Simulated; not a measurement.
# Simulated STM of Ta(100)-(2x1) missing row, part 3 of 4

What would an STM show on Ta(100)-(2x1) missing row at several biases?

Plane-wave DFT, PBE, built-in PAW (the session's first sound run).

So far, work function, upper face (eV): step 2 (relaxing the slab) 3.61.

## Step 3: Band densities for the images (continued)

Level of this step: plane-wave DFT, PBE, built-in PAW; Tersoff-Hamann images.

Band density in the ca plane at fractional y = 0.000, with atoms of Ta within 0.2 Å of it.

Ten steps, logarithmic in the rise over the least value, from '0' (0.00 × 1e-2 Å⁻³) to '9' (1.61 × 1e-2 Å⁻³), each cell a mean:
```
00001234567888875445677655678889964211000000
00001234556787765444577655678899853210000000
00001223455666665445566555678887642110000000
00001223455566665445665555677776432100000000
00001233455566654445655455677765321100000000
00001234555556554345665556666654311000000000
00001234566566554345677767666543210000000000
00011234677777775446788877765432100000000000
00011235678877986436878777765432100000000000
00011235678887886446888877765432100000000000
00001234566667654345778877765542110000000000
00001234555556554345665566666543210000000000
00001234455566654345655456667664321000000000
00001223455566655445665555677765421100000000
00001223455666665445666555678876532110000000
00001233456677765444567555678888753210000000
00001234567888875434577655678899864211000000
00001234567887985445766665678889964211000000
```
Columns run along c (16.0 Å, from fractional 0.16 to 0.84 of the cell), rows up along a (6.6 Å). Atoms in or near the plane, at fractional coordinates: Ta at (0.36, 0.00), Ta at (0.36, 0.50), Ta at (0.50, 0.00), Ta at (0.50, 0.50), Ta at (0.63, 0.00).

Band density in the ca plane at fractional y = 0.000, with atoms of Ta within 0.2 Å of it.

Values in units of 1e-2 Å⁻³, 10 rows by 16 columns, each cell a mean:
```
0.0 0.1 0.5 2.8 5.8 5.5 2.1 3.1 3.7 1.5 5.1 7.0 1.5 0.2 0.0 0.0
0.0 0.1 0.4 1.2 2.3 2.1 1.9 2.4 2.0 1.8 4.3 3.2 0.8 0.1 0.0 0.0
0.0 0.1 0.3 0.9 1.4 1.3 1.1 1.6 1.6 2.1 2.5 1.2 0.3 0.1 0.0 0.0
0.0 0.1 0.4 1.5 2.9 2.4 1.4 2.3 2.5 2.4 1.4 0.5 0.1 0.0 0.0 0.0
0.0 0.1 0.5 3.6 5.8 6.4 1.9 3.8 4.1 2.0 1.0 0.2 0.0 0.0 0.0 0.0
0.0 0.1 0.5 3.0 5.4 5.1 1.8 3.8 4.2 2.2 1.1 0.3 0.0 0.0 0.0 0.0
0.0 0.1 0.4 1.2 2.0 1.9 1.3 1.8 1.9 2.4 1.7 0.6 0.1 0.0 0.0 0.0
0.0 0.1 0.3 0.9 1.4 1.3 1.3 1.8 1.6 2.0 2.9 1.5 0.4 0.1 0.0 0.0
0.0 0.1 0.4 1.6 3.3 2.9 2.0 2.8 2.5 1.8 4.8 4.5 1.0 0.2 0.0 0.0
0.0 0.1 0.5 3.3 6.0 6.5 2.0 2.7 3.5 1.4 4.8 6.7 1.6 0.2 0.0 0.0
```
Columns run along c (16.0 Å, from fractional 0.16 to 0.84 of the cell), rows up along a (6.6 Å). Atoms in or near the plane, at fractional coordinates: Ta at (0.36, 0.00), Ta at (0.36, 0.50), Ta at (0.50, 0.00), Ta at (0.50, 0.50), Ta at (0.63, 0.00).

Band density in the ca plane at fractional y = 0.000, with atoms of Ta within 0.2 Å of it.

Ten steps, logarithmic in the rise over the least value, from '0' (0.00 Å⁻³) to '9' (0.20 Å⁻³), each cell a mean:
```
00000124568998997666788865678989975321000000
00000123567899887667788865678999865321000000
00000123456777776667776666678888754321000000
00000123455666665567766666677776543210000000
00000123445666665567766666667665432110000000
00000123455677766667766677666654321100000000
00000123466788877667877877665543211000000000
00000124568999987767898987665432110000000000
00000124579988998765888866665432100000000000
00000124578998998766898976665432110000000000
00000123567898887767888887665443210000000000
00000123456677776667776777666544321000000000
00000123455666665567766666666655432100000000
00000123445666665567766666677766543210000000
00000123455677766667766666678877654211000000
00000123456788876667777765678988864321000000
00000123568999987666788865678999975321000000
00000124578988997665777855568889865321000000
```
Columns run along c (16.0 Å, from fractional 0.16 to 0.84 of the cell), rows up along a (6.6 Å). Atoms in or near the plane, at fractional coordinates: Ta at (0.36, 0.00), Ta at (0.36, 0.50), Ta at (0.50, 0.00), Ta at (0.50, 0.50), Ta at (0.63, 0.00).

By hand: a state at energy E under a flat barrier decays with κ = 0.512 √(barrier in eV) Å⁻¹. For the window at +0.1 V the mean barrier is 3.60 − (+0.05) = 3.55 eV, so κ = 0.97 Å⁻¹ for states at the zone centre; the fit gives 1.00 Å⁻¹. It is larger, as for states with momentum along the surface, which decay faster.

Over the biases and setpoints the corrugation runs from 1.2 to 1.8 Å.

## Step 4: Another functional: hamiltonian.xc = "lda"

This step: plane-wave DFT, LDA, built-in PAW; Tersoff-Hamann images, but for the change named below.

The geometry is kept and the functional is LDA; other changes against the main runs: but for the change named below files.

Contents of input.yaml:

```yaml
crystal:
  lattice:
    - [6.62, 0.0, 0.0]
    - [0.0, 3.31, 0.0]
    - [0.0, 0.0, 23.62]
  atoms:
    - { symbol: Ta, position: [0.0, 0.0, 0.3598645216] }
    - { symbol: Ta, position: [0.5, 0.0, 0.3598645216] }
    - { symbol: Ta, position: [0.25, 0.5, 0.4299322608] }
    - { symbol: Ta, position: [0.75, 0.5, 0.4299322608] }
    - { symbol: Ta, position: [0.0, 0.0, 0.4986553897] }
    - { symbol: Ta, position: [0.5, 0.0, 0.5001017407] }
    - { symbol: Ta, position: [0.2439604565, 0.5, 0.5701838891] }
    - { symbol: Ta, position: [0.7560395435, 0.5, 0.5701838891] }
    - { symbol: Ta, position: [0.0, 0.0, 0.6294528773] }
kpoints:
  mp_grid: { grid: [10, 18, 1] }
hamiltonian:
  xc: lda
scf:
  occupations: { method: fermi_dirac, width: 0.05 }
  convergence: { dr2_threshold: 1.0e-09 }
  n_extra_bands: 20
efield:
  axis: 3
  dipole_correction: true
  ramp_position: 0.97
  ramp_width: 0.06
output:
  band_densities: [{ e_range: [-0.5, 0] }, { e_range: [0, 0.5] }]
  write_potential: true
  write_density: true
  volumetric_format: npy
```

Command:

```
dft run input.yaml --threads 4 --pin off --max-ram 6144MiB --backend cpu --events-out ev --progress --plain --runs-dir out
```

Numbers of over 12 decimals in the logs are rounded to 6 here.

Output:

```text
[...]
Crystal: 9 atoms, lattice volume = 517.566 Å³
Basis set: ecut = 420 eV, 10171 PW (Γ)
Bands: 79, of which v1, the nominal top of the filled ones, is band 59 counted from 1 (58 counted from 0)
Symmetry: 4 space group operations
[...]
k-points: 60 of 180
[...]
SCF iter   1: F=—  HF=-87134.492689 eV  |F-HF|=—  |Δ(HF+E_count)|=         —  Δρ=7.01e-3  dr2=2.54e0  ethr=1.77e-3  p=-0.005 e·Å  D=-1.65e-3 V/Å  ΔV_dip=0.04 eV  dr2_dipole=1.16e-1  V_vac-E_F(+/−)=4.45/4.42 eV  ⟨swp⟩=9.6  Hψ=22899  notcnv=0  defer=144
[...]
SCF iter  11: F=-87134.334153 eV  HF=-87134.334153 eV  |F-HF|=7.28e-11  |Δ(HF+E_count)|=  2.62e-10  Δρ=8.09e-8  dr2=1.15e-10  ethr=1.00e-12  p=0.042 e·Å  D=1.47e-2 V/Å  ΔV_dip=-0.35 eV  dr2_dipole=1.58e-13  V_vac-E_F(+/−)=3.89/4.24 eV  ⟨swp⟩=2.0  Hψ=7929  notcnv=0
SCF 1 converged in 11 iterations: F = -87134.334153 eV  dr2 = 1.15e-10
[...]
SCF converged after 11 iterations
Free energy (F): -87134.334153 eV
[...]
Internal energy: -87134.256574 eV  (E = F + TS)
E sigma→0 (E₀):  -87134.295364 eV
Entropy (-TS):   -0.077579 eV (-8.620 meV/atom)
Fermi energy:    3.158365 eV
Dipole field:    D = 0.014723 V/Å  (p = 0.042112 e·Å, saw-weighted, corrected)
Work function:   Φ+ = 3.8885 eV   Φ− = 4.2363 eV
[...]
--- Band table (eV; the first three rows and the last of 60) ---
  k-point 0: bands = [... 55 lower, 3.0622, 3.1037, 3.4045, 3.5629, 3.5692, 3.8502, 3.8594, 3.8779, ... 16 higher]
  k-point 1: bands = [... 55 lower, 3.0960, 3.2574, 3.3850, 3.5222, 3.6139, 3.6377, 3.8836, 3.9067, ... 16 higher]
  k-point 2: bands = [... 55 lower, 3.1309, 3.2665, 3.3614, 3.4386, 3.5204, 3.7061, 3.7629, 3.9110, ... 16 higher]
  k-point 59: bands = [... 55 lower, 2.6371, 2.6596, 2.8499, 2.9666, 3.0665, 3.4959, 3.5268, 3.7932, ... 16 higher]
--- Band densities, each state counted as filled ---
  window                                       electrons  max residual (eV)  cut levels
  e_range: [-0.5, 0]                            5.555556             6.9e-6           0
  e_range: [0, 0.5]                             5.888889             1.7e-4           0
```

Elapsed: 23 s, on 4 threads of AMD EPYC 9R45, shared host; peak memory 2.8 GiB.

Numbers from this step:

* energy at zero smearing: -87134.2954 eV
* work function, upper face: 3.889 eV
* work function, lower face: 4.236 eV
* dipole along the normal: 0.04211 e·Å
* decay constant at -0.5 V: 1.078 Å⁻¹
* decay constant at +0.5 V: 1.008 Å⁻¹
* step between the vacuum levels: -0.3478 eV

Tip height over the top atom over a1 and a2. Constant current at the density 9.056e-05 e/Å^3, sample bias -0.5 V.

Ten even steps from '_' (2.19 Å) to '@' (3.86 Å):
```
@@@@@@@@%%##**++==::______..--==**##%%%%@@@@@@
@@@@@@@@%%##**++==::..____..--==**##%%%%@@@@@@
@@@@@@@@%%##**++==::..____..--++**##%%%%@@@@@@
@@@@@@@@%%##**++==::..____..--++**##%%%%@@@@@@
@@@@@@@@%%##**++==::..____..--++**##%%%%@@@@@@
@@@@@@@@%%##**++==::..____::--++**##%%%%@@@@@@
@@@@@@@@%%##**++==::..____::--++**##%%%%@@@@@@
@@@@@@@@%%####++==::..____::--++**##%%%%@@@@@@
@@@@@@@@%%####++==--..____::--++**##%%@@@@@@@@
@@@@@@@@%%%%##++==--..____::--++**##%%@@@@@@@@
@@@@@@@@%%%%##++==--..____::--++**##%%@@@@@@@@
@@@@@@@@%%%%##++==--..____::--++**##%%@@@@@@@@
@@@@@@@@%%%%##++==--..____::--++**##%%@@@@@@@@
@@@@@@@@%%%%##++==--..____::--++**##%%@@@@@@@@
@@@@@@@@%%####++==--..____::--++**##%%@@@@@@@@
@@@@@@@@%%####++==::..____::--++**##%%%%@@@@@@
@@@@@@@@%%##**++==::..____::--++**##%%%%@@@@@@
@@@@@@@@%%##**++==::..____::--++**##%%%%@@@@@@
@@@@@@@@%%##**++==::..____..--++**##%%%%@@@@@@
@@@@@@@@%%##**++==::..____..--++**##%%%%@@@@@@
@@@@@@@@%%##**++==::..____..--++**##%%%%@@@@@@
@@@@@@@@%%##**++==::..____..--==**##%%%%@@@@@@
@@@@@@@@%%##**++==::______..--==**##%%%%@@@@@@
@@@@@@@@%%##**++==::______..--==**##%%%%@@@@@@
```
Columns: a1 from 0 to 0.978; rows upwards: a2 from 0 to 0.958.

Tip height over the top atom over a1 and a2. Constant current at the density 1.289e-04 e/Å^3, sample bias +0.5 V.

Ten even steps from '_' (2.71 Å) to '@' (3.83 Å):
```
@@@@@@%%##**++==::..______..::--++**##%%%%@@@@
@@@@@@%%##**++==--..______..::--++**##%%%%@@@@
@@@@@@%%##**++==--..______..::--++**##%%%%@@@@
@@@@@@%%##**++==--..______..::--++**##%%%%@@@@
@@@@@@%%####++==--..______..::--++**##%%@@@@@@
@@@@@@%%%%##**==--::______..::==++**##%%@@@@@@
@@@@@@%%%%##**==--::..____..::==++**##%%@@@@@@
@@@@@@%%%%##**==--::..____..::==++**##%%@@@@@@
@@@@@@@@%%##**++--::..____..::==++**##%%@@@@@@
@@@@@@@@%%##**++--::..____..--==++**##%%@@@@@@
@@@@@@@@%%##**++--::..__....--==++**##%%@@@@@@
@@@@@@@@%%##**++--::..__....--==++**##%%@@@@@@
@@@@@@@@%%##**++--::..__....--==++**##%%@@@@@@
@@@@@@@@%%##**++--::..____..--==++**##%%@@@@@@
@@@@@@@@%%##**++--::..____..::==++**##%%@@@@@@
@@@@@@%%%%##**==--::..____..::==++**##%%@@@@@@
@@@@@@%%%%##**==--::..____..::==++**##%%@@@@@@
@@@@@@%%%%##**==--::______..::==++**##%%@@@@@@
@@@@@@%%####++==--..______..::--++**##%%@@@@@@
@@@@@@%%##**++==--..______..::--++**##%%%%@@@@
@@@@@@%%##**++==--..______..::--++**##%%%%@@@@
@@@@@@%%##**++==--..______..::--++**##%%%%@@@@
@@@@@@%%##**++==::..______..::--++**##%%%%@@@@
@@@@%%%%##**++==::..______..::--++**##%%%%@@@@
```
Columns: a1 from 0 to 0.978; rows upwards: a2 from 0 to 0.958.

The work function comes to 3.89 eV, +0.29 eV from the first level.

## Step 5: Another functional: hamiltonian.xc = "r2scan"

This step: plane-wave DFT, r2SCAN, built-in PAW; Tersoff-Hamann images, but for the change named below.

The geometry is kept and the functional is r2SCAN; other changes against the main runs: but for the change named below files and cutoff 420 → 500.

input.yaml, as its differences from that of step 4:

```diff
@@ -18,3 +18,3 @@
 hamiltonian:
-  xc: lda
+  xc: r2scan
 scf:
```

Output:

```text
[...]
Crystal: 9 atoms, lattice volume = 517.566 Å³
Basis set: ecut = 500 eV, 13075 PW (Γ), exchange–correlation on 200×100×720 points (64 copies of the dense FFT grid, shifted against one another)
Bands: 79, of which v1, the nominal top of the filled ones, is band 59 counted from 1 (58 counted from 0)
Symmetry: 4 space group operations
[...]
k-points: 60 of 180
[...]
SCF iter   1: F=—  HF=-89490.670765 eV  |F-HF|=—  |Δ(HF+E_count)|=         —  Δρ=8.73e-3  dr2=4.69e0  dr2_τ=1.97e-1  ethr=1.77e-3  p=-0.005 e·Å  D=-1.65e-3 V/Å  ΔV_dip=0.04 eV  dr2_dipole=4.11e-1  V_vac-E_F(+/−)=4.21/4.17 eV  ⟨swp⟩=9.5  Hψ=22549  notcnv=0  defer=200
[...]
SCF iter  12: F=-89490.604924 eV  HF=-89490.604924 eV  |F-HF|=1.60e-10  |Δ(HF+E_count)|=   1.54e-9  Δρ=1.45e-7  dr2=3.57e-10  dr2_τ=2.43e-11  ethr=1.00e-12  p=0.061 e·Å  D=2.14e-2 V/Å  ΔV_dip=-0.51 eV  dr2_dipole=3.38e-11  V_vac-E_F(+/−)=3.53/4.04 eV  ⟨swp⟩=16.2  Hψ=18585  notcnv=0
SCF 1 converged in 12 iterations: F = -89490.604924 eV  dr2 = 3.57e-10
[...]
SCF converged after 12 iterations
Free energy (F): -89490.604924 eV
[...]
Internal energy: -89490.540845 eV  (E = F + TS)
E sigma→0 (E₀):  -89490.572885 eV
Entropy (-TS):   -0.064079 eV (-7.120 meV/atom)
Fermi energy:    3.420948 eV
Dipole field:    D = 0.021452 V/Å  (p = 0.061357 e·Å, saw-weighted, corrected)
Work function:   Φ+ = 3.5313 eV   Φ− = 4.0380 eV
[...]
--- Band table (eV; the first three rows and the last of 60) ---
  k-point 0: bands = [... 55 lower, 3.3394, 3.3539, 3.7692, 3.9284, 3.9349, 4.2206, 4.2361, 4.2417, ... 16 higher]
  k-point 1: bands = [... 55 lower, 3.3426, 3.5016, 3.7435, 3.8794, 3.9904, 4.0073, 4.2102, 4.2306, ... 16 higher]
  k-point 2: bands = [... 55 lower, 3.4195, 3.5843, 3.6165, 3.7860, 3.8209, 4.0432, 4.1311, 4.2378, ... 16 higher]
  k-point 59: bands = [... 55 lower, 2.7610, 2.8319, 3.0719, 3.0905, 3.1928, 3.8461, 3.8760, 3.9292, ... 16 higher]
--- Band densities, each state counted as filled ---
  window                                       electrons  max residual (eV)  cut levels
  e_range: [-0.5, 0]                            4.888889             4.6e-6           0
  e_range: [0, 0.5]                             5.022222             1.1e-4           0
```

Wall time 46 s (4 threads); peak memory 4.2 GiB.

Numbers from this step:

* energy at zero smearing: -89490.5729 eV
* work function, upper face: 3.531 eV
* work function, lower face: 4.038 eV
* dipole along the normal: 0.06136 e·Å
* decay constant at -0.5 V: 1.062 Å⁻¹
* decay constant at +0.5 V: 0.9883 Å⁻¹
* step between the vacuum levels: -0.5067 eV

Tip height over the top atom over a1 and a2. Constant current at the density 7.664e-05 e/Å^3, sample bias -0.5 V.

Ten even steps from '0' (2.21 Å) to '9' (3.87 Å):
```
9999877653210012356778999
9999887653210012356788999
9999887653210012356788999
9999887654210012456788999
9999887654210012456788999
9999887654210012456788999
9999887654210012456788999
9999887654310013456788999
9999887654310013456788999
9999887654310013456788999
9999887654310013456788999
9999987654310013456789999
9999987654310013456789999
9999887654310013456788999
9999887654310013456788999
9999887654310013456788999
9999887654310013456788999
9999887654210012456788999
9999887654210012456788999
9999887654210012456788999
9999887654210012456788999
9999887653210012356788999
9999887653210012356788999
9999877653210012356778999
9999877653200002356778999
```
Columns: a1 from 0 to 0.96; rows upwards: a2 from 0 to 0.96.

Tip height over the top atom over a1 and a2. Constant current at the density 1.535e-04 e/Å^3, sample bias +0.5 V.

Values in Å, 12 rows by 16 columns, each cell a mean:
```
3.74 3.71 3.63 3.51 3.34 3.13 2.93 2.75 2.71 2.81 3.00 3.21 3.40 3.55 3.67 3.73
3.76 3.73 3.65 3.53 3.36 3.16 2.95 2.77 2.73 2.83 3.02 3.24 3.43 3.58 3.69 3.75
3.79 3.76 3.68 3.56 3.40 3.19 2.99 2.80 2.76 2.86 3.05 3.27 3.46 3.61 3.72 3.77
3.82 3.79 3.71 3.59 3.43 3.22 3.02 2.83 2.78 2.89 3.08 3.30 3.49 3.64 3.75 3.80
3.84 3.81 3.73 3.61 3.45 3.24 3.04 2.85 2.81 2.92 3.11 3.33 3.51 3.66 3.77 3.82
3.85 3.82 3.74 3.62 3.46 3.25 3.05 2.86 2.81 2.93 3.12 3.34 3.52 3.67 3.78 3.83
3.85 3.82 3.74 3.62 3.46 3.25 3.05 2.86 2.81 2.92 3.11 3.33 3.52 3.67 3.77 3.83
3.83 3.80 3.72 3.60 3.44 3.23 3.03 2.84 2.80 2.91 3.10 3.32 3.50 3.65 3.76 3.81
3.81 3.78 3.70 3.58 3.41 3.21 3.00 2.82 2.77 2.88 3.07 3.29 3.48 3.62 3.73 3.79
3.78 3.75 3.67 3.55 3.38 3.17 2.97 2.79 2.74 2.85 3.04 3.25 3.44 3.59 3.70 3.76
3.75 3.72 3.64 3.52 3.35 3.14 2.94 2.76 2.72 2.82 3.01 3.22 3.41 3.56 3.68 3.73
3.74 3.71 3.62 3.50 3.33 3.13 2.93 2.75 2.70 2.81 2.99 3.21 3.40 3.55 3.66 3.72
```
Columns: a1 from 0 to 0.96; rows upwards: a2 from 0 to 0.96.

The work function comes to 3.53 eV, -0.07 eV from the first level.

## Step 6: The same run with other settings

This step: plane-wave DFT, PBE, built-in PAW; Tersoff-Hamann images.

A run with a changed input: it repeats the earlier run that gave the images with kpoints.mp_grid.grid from [10, 18, 1] to [3, 5, 1]; its output block differs too.

input.yaml, as its differences from that of step 5:

```diff
@@ -16,5 +16,5 @@
 kpoints:
-  mp_grid: { grid: [10, 18, 1] }
+  mp_grid: { grid: [3, 5, 1] }
 hamiltonian:
-  xc: r2scan
+  xc: pbe
 scf:
```

Output:

```text
[...]
Crystal: 9 atoms, lattice volume = 517.566 Å³
Basis set: ecut = 420 eV, 10171 PW (Γ)
Bands: 79, of which v1, the nominal top of the filled ones, is band 59 counted from 1 (58 counted from 0)
Symmetry: 4 space group operations
[...]
k-points: 6 of 15
[...]
SCF iter   1: F=—  HF=-89382.773120 eV  |F-HF|=—  |Δ(HF+E_count)|=         —  Δρ=6.69e-3  dr2=2.47e0  ethr=1.77e-3  p=-0.005 e·Å  D=-1.65e-3 V/Å  ΔV_dip=0.04 eV  dr2_dipole=6.40e-2  V_vac-E_F(+/−)=4.14/4.10 eV  ⟨swp⟩=9.8  Hψ=2358  notcnv=0  defer=14
[...]
SCF iter  12: F=-89382.645211 eV  HF=-89382.645211 eV  |F-HF|=3.93e-10  |Δ(HF+E_count)|=  4.80e-10  Δρ=1.51e-7  dr2=4.60e-10  ethr=1.00e-12  p=0.043 e·Å  D=1.49e-2 V/Å  ΔV_dip=-0.35 eV  dr2_dipole=4.62e-11  V_vac-E_F(+/−)=3.64/3.99 eV  ⟨swp⟩=15.5  Hψ=1747  notcnv=0
SCF 1 converged in 12 iterations: F = -89382.645211 eV  dr2 = 4.60e-10
[...]
SCF converged after 12 iterations
Free energy (F): -89382.645211 eV
[...]
Internal energy: -89382.580603 eV  (E = F + TS)
E sigma→0 (E₀):  -89382.612907 eV
Entropy (-TS):   -0.064609 eV (-7.179 meV/atom)
Fermi energy:    3.424160 eV
Dipole field:    D = 0.014938 V/Å  (p = 0.042725 e·Å, saw-weighted, corrected)
Work function:   Φ+ = 3.6353 eV   Φ− = 3.9881 eV
[...]
--- Band table (eV; the first three rows and the last of 6) ---
  k-point 0: bands = [... 55 lower, 3.3871, 3.3886, 3.7289, 3.9244, 3.9293, 4.1977, 4.2183, 4.2188, ... 16 higher]
  k-point 1: bands = [... 55 lower, 3.1142, 3.2359, 3.4321, 3.5060, 3.7776, 4.0635, 4.0792, 4.3450, ... 16 higher]
  k-point 2: bands = [... 55 lower, 2.9704, 3.0452, 3.1317, 3.6035, 3.9103, 4.0989, 4.1222, 4.4813, ... 16 higher]
  k-point 5: bands = [... 55 lower, 2.6711, 2.9616, 3.1053, 3.1337, 3.3393, 3.7841, 3.9972, 4.0786, ... 16 higher]
--- Band densities, each state counted as filled ---
  window                                       electrons  max residual (eV)  cut levels
  e_range: [-0.5, 0]                            6.800000             3.4e-6           0
  e_range: [0, 0.5]                             4.800000             1.2e-4           0
```

The job ended after 3 s (4 threads; peak memory 1.2 GiB; 11 s of CPU time).

| quantity | this run | earlier run | difference |
| --- | --- | --- | --- |
| work function, upper face (eV) | 3.635 | 3.601 | 0.035 |
| work function, lower face (eV) | 3.988 | 4.006 | -0.018 |
| dipole along the normal (e·Å) | 0.04273 | 0.04910 | -0.0064 |
| decay constant at -0.5 V (Å⁻¹) | 1.033 | 1.033 | 8.2e-5 |
| corrugation at -0.5 V, setpoint from 3.5 Å (Å) | 1.753 | 1.807 | -0.054 |
| decay constant at +0.5 V (Å⁻¹) | 0.9451 | 0.9606 | -0.015 |
| corrugation at +0.5 V, setpoint from 3.5 Å (Å) | 1.384 | 1.188 | 0.20 |

What moves beyond 0.01 in its unit (for the dipole 0.5 % and 5e-5 e·Å, for corrugations under 0.1 Å a tenth of their size): dipole along the normal (-0.00638 e·Å), corrugation at +0.5 V, setpoint from 3.5 Å (+0.196 Å), corrugation at -0.5 V, setpoint from 3.5 Å (-0.0544 Å), work function, upper face (+0.0346 eV) and work function, lower face (-0.0181 eV), among others.

The change shows in the results, which are not taken further.

(Part 3 of 4 ends here.)

[Logs are printed without paths, hosts, clocks, repeated set-up lines and the standing remarks that a program may print on its own settings, such as how far it seeks lower states.]

[Hosts, paths, dates, database ids (printed as entryN), source tags and the programs' standing remarks are cut or masked in the printed files.]
